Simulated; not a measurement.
# Stack of 1T-PtSeTe under silicene, unshifted in a perpendicular field, part 2 of 2

What dipole does a perpendicular field induce in the stack of 1T-PtSeTe under silicene, unshifted, and does the gap follow? A positive field points along +c.

Plane-wave DFT, PBE-D3(BJ), built-in PAW (the session's first sound run).

So far. Step 11 (Relaxing in the field, field -0.1 V/Å): The dipole is -0.0743 e·Å, -0.0627 e·Å from its value without field, and the gap on the mesh 0.172 eV. Step 12 (Response, atoms relaxed): The induced dipole is that of a conductor 8.83 Å thick.

## Step 13: With spin-orbit coupling

This step: plane-wave DFT, PBE, fully relativistic PAW with spin-orbit coupling.

Heavy atoms split their bands by spin-orbit coupling, so this run uses fully relativistic files and two-component states.

Contents of input.yaml:

```yaml
crystal:
  lattice:
    - [3.8499286648, 0.0, 0.0]
    - [-1.9249643324, 3.3341360265, 0.0]
    - [0.0, 0.0, 24.2001497439]
  atoms:
    - { symbol: Te, position: [0.6666666667, 0.3333333333, 0.3718985252] }
    - { symbol: Pt, position: [0.0, 0.0, 0.4313121038] }
    - { symbol: Se, position: [0.3333333333, 0.6666666667, 0.4846545361] }
    - { symbol: Si, position: [0.6666666667, 0.3333333333, 0.6070039226] }
    - { symbol: Si, position: [0.3333333333, 0.6666666667, 0.6281014748] }
kpoints:
  mp_grid: { grid: [12, 12, 1] }
  band_path:
    path: [[0, 0, 0], [0.5, 0, 0], [0.33333333, 0.33333333, 0], [0, 0, 0]]
    npoints: 16
hamiltonian:
  xc: pbe
  pseudopotentials: { kind: paw_fr }
magnetization:
  noncollinear: true
  spin_orbit: true
scf:
  occupations: { method: fermi_dirac, width: 0.05 }
  convergence: { dr2_threshold: 1.0e-09 }
efield:
  axis: 3
  dipole_correction: true
  ramp_position: 0.97
  ramp_width: 0.06
  amplitude: 0
output:
  write_potential: true
  write_density: true
  volumetric_format: npy
```

Run with:

```bash
> dft run input.yaml --threads 4 --pin off --max-ram 6144MiB --backend cpu --events-out ev --progress --plain --runs-dir out
```

Wall time 2.5 min (4 threads of Arm Neoverse V1, shared host); peak memory 2.3 GiB.

Numbers from this step:

```yaml
energy_at_zero_smearing: -26280.8548 eV
work_function_upper_face: 4.696 eV
work_function_lower_face: 4.490 eV
dipole_along_the_normal: -0.01458 e·Å
step_between_the_vacuum_levels: 0.2056 eV
```

Electronic bands along the path, in eV, zero at the Fermi level:

| point | band 55 | band 56 | band 57 | band 58 | band 59 | band 60 | band 61 | band 62 |
| --- | --- | --- | --- | --- | --- | --- | --- | --- |
| Γ | -0.41 | -0.41 | -0.11 | -0.11 | 2.03 | 2.03 | 2.25 | 2.25 |
| halfway | -1.09 | -0.84 | -0.49 | -0.40 | 0.75 | 0.80 | 1.78 | 1.78 |
| M | -2.04 | -2.04 | -0.64 | -0.64 | 0.46 | 0.46 | 1.24 | 1.24 |
| halfway | -1.77 | -1.62 | -0.49 | -0.37 | 0.38 | 0.38 | 1.07 | 1.13 |
| K | -1.72 | -1.58 | -0.22 | -0.22 | -0.06 | -0.01 | 0.91 | 0.98 |
| halfway | -1.38 | -1.18 | -0.47 | -0.22 | 0.86 | 0.91 | 1.27 | 1.29 |
| Γ | -0.41 | -0.41 | -0.11 | -0.11 | 2.03 | 2.03 | 2.25 | 2.25 |

The work function of the upper face is 4.70 eV.

## Step 14: With spin-orbit coupling, field -0.2 V/Å

The same in a field along the normal.

Changes to input.yaml since step 13:

```diff
@@ -13,5 +13,3 @@
   mp_grid: { grid: [12, 12, 1] }
-  band_path:
-    path: [[0, 0, 0], [0.5, 0, 0], [0.33333333, 0.33333333, 0], [0, 0, 0]]
-    npoints: 16
+  band_path: { path: [[0, 0, 0], [0.12, 0, 0]], npoints: 24 }
 hamiltonian:
@@ -30,3 +28,3 @@
   ramp_width: 0.06
-  amplitude: 0
+  amplitude: -0.2
 output:
```

Elapsed: 1.7 min, on 4 threads; peak memory 2.3 GiB.

Numbers from this step:

```
energy at zero smearing : -26280.8701 eV
dipole along the normal : -0.1399 e·Å
```

The dipole is -0.140 e·Å.

## Step 15: Spin splitting near the zone centre

This step: plane-wave DFT, PBE, fully relativistic PAW with spin-orbit coupling; spin splitting near the zone centre.

Levels that meet at the zone centre are followed outwards; a split that grows in proportion to k gives the Rashba parameter as ΔE/2k.

This step gave:

| Property | Result |
| --- | --- |
| largest split over 2k that stays linear in k | 0.6173 eV Å |

Groups of levels that meet at the zone centre and whose split, tested at two k, grows in proportion to k or stays under 1 meV; groups that fail this test are left out. Spin splitting, by row:

| level at the first point (eV from the Fermi level) | states | split at k = 0.028 1/A (eV) | split over 2k (eV Å) |
| --- | --- | --- | --- |
| -1.983 | 2 | 0.0349 | 0.6173 |
| -0.3934 | 2 | 0.0339 | 0.5996 |
| -0.0921 | 2 | 0 | 0 |
| 2.273 | 2 | 0.0165 | 0.2918 |

## Step 16: The same run with other settings

This step: plane-wave DFT, PBE-D3(BJ), built-in PAW.

An input spoilt on purpose, to show how the run answers: it repeats the earlier run at 0.1 V/Å with scf.occupations from method: fermi_dirac, width: 0.05 to method: fermi_dirac, width: 2.0, and scf.max_iter set to 80.

input.yaml, the sections that differ from step 14:

```yaml
kpoints:
  mp_grid: { grid: [12, 12, 1] }
  band_path:
    path: [[0, 0, 0], [0.5, 0, 0], [0.33333333, 0.33333333, 0], [0, 0, 0]]
    npoints: 16
hamiltonian:
  xc: pbe
  dispersion: d3bj
scf:
  occupations: { method: fermi_dirac, width: 2.0 }
  convergence: { dr2_threshold: 1.0e-10 }
  max_iter: 80
efield:
  axis: 3
  dipole_correction: true
  ramp_position: 0.97
  ramp_width: 0.06
  amplitude: 0.1
# crystal, output: as in step 14
# magnetization: removed
```

It took 2.6 min on 4 threads; peak memory 1.9 GiB; 8.6 min of CPU time.

| quantity | this run | earlier run | difference |
| --- | --- | --- | --- |
| dipole along the normal (e·Å) | 0.09925 | 0.05090 | 0.048 |
| gap along the path (eV) | 0.07439 | 0.1659 | -0.092 |
| smallest direct gap along the path (eV) | 0.07439 | 0.1659 | -0.092 |

What moves beyond 0.01 in its unit (for the dipole 0.5 % and 5e-5 e·Å): dipole along the normal (+0.0484 e·Å), gap along the path (-0.0915 eV) and smallest direct gap along the path (-0.0915 eV).

With this change the program also warns of density in the ramp of the sawtooth; these numbers are not the system's.

## Step 17: Varying the input: hamiltonian.xc = "pbesol"

This step: plane-wave DFT, PBE-D3(BJ), built-in PAW, but for the change named below.

Another changed input: it repeats the earlier run at 0.1 V/Å with hamiltonian.xc from pbe to pbesol.

Changes to input.yaml since step 16:

```diff
@@ -17,8 +17,7 @@
 hamiltonian:
-  xc: pbe
+  xc: pbesol
   dispersion: d3bj
 scf:
-  occupations: { method: fermi_dirac, width: 2.0 }
+  occupations: { method: fermi_dirac, width: 0.05 }
   convergence: { dr2_threshold: 1.0e-10 }
-  max_iter: 80
 efield:
```

The job ended after 20 s (4 threads; peak memory 0.72 GiB; 64 s of CPU time).

Numbers from this step:

```
energy at zero smearing            : -25953.5445 eV
dipole along the normal            : 0.05227 e·Å
gap along the path                 : 0.1473 eV
smallest direct gap along the path : 0.1661 eV
gap, the smaller of path and mesh  : 0.1473 eV
```

The electronic bands at the labelled points (eV, zero at the Fermi level of the run, which the smearing sets inside the gap):

| point | band 26 | band 27 | band 28 | band 29 | band 30 | band 31 | band 32 | band 33 |
| --- | --- | --- | --- | --- | --- | --- | --- | --- |
| Γ | -1.04 | -0.59 | -0.27 | -0.27 | 2.08 | 2.44 | 2.44 | 3.06 |
| halfway | -1.89 | -1.23 | -0.80 | -0.49 | 0.83 | 1.80 | 1.98 | 2.78 |
| M | -2.50 | -2.23 | -2.13 | -0.57 | 0.51 | 1.25 | 1.93 | 2.05 |
| halfway | -2.76 | -1.94 | -1.70 | -0.35 | 0.43 | 1.17 | 1.92 | 3.00 |
| K | -2.63 | -1.72 | -1.68 | -0.15 | 0.02 | 1.02 | 1.78 | 3.69 |
| halfway | -2.22 | -1.42 | -1.26 | -0.28 | 0.95 | 1.33 | 2.53 | 3.51 |
| Γ | -1.04 | -0.59 | -0.27 | -0.27 | 2.08 | 2.44 | 2.44 | 3.06 |

| quantity | this run | earlier run | difference |
| --- | --- | --- | --- |
| dipole along the normal (e·Å) | 0.05227 | 0.05090 | 0.0014 |
| gap along the path (eV) | 0.1473 | 0.1659 | -0.019 |
| smallest direct gap along the path (eV) | 0.1661 | 0.1659 | 1.4e-4 |

What moves beyond 0.01 in its unit (for the dipole 0.5 % and 5e-5 e·Å): dipole along the normal (+0.00137 e·Å) and gap along the path (-0.0186 eV).

## Step 18: Outcome

```yaml
gap_without_field: 0.156 eV
ionisation_energy_upper_face: 4.89 eV
electron_affinity_upper_face: 4.73 eV
step_between_the_vacuum_levels: 0.165 eV
equivalent_conductor_thickness_atoms_held: 8.82 Å
equivalent_conductor_thickness_atoms_relaxed: 8.83 Å
largest_split_over_2k_that_stays_linear_in_k_at_minus_0p2_v_a: 0.617 eV Å
```

The induced dipole equals that of a perfect conductor 8.82 Å thick, while the outer atoms lie 6.20 Å apart; an out-of-plane ε follows only once a thickness t is chosen, by 1 − 1/ε = 8.82 Å / t. The two faces differ: the vacuum level above lies 0.16 eV higher than the one below. The gap goes from 0.16 eV to 0.15 eV at 0.35 V/Å. Semilocal functionals give gaps that are too small, and excitons are not included. The field series itself is without spin-orbit coupling.

[Logs are printed without paths, hosts, clocks, repeated set-up lines and the standing remarks that a program may print on its own settings, such as how far it seeks lower states.]

[Hosts, paths, dates, database ids (printed as entryN), source tags and the programs' standing remarks are cut or masked in the printed files.]

[Maps of the electrostatic potential energy from the program leave out the sawtooth potential of an applied field or a dipole correction, so their vacuum need not be flat; planar profiles and work functions include it.]
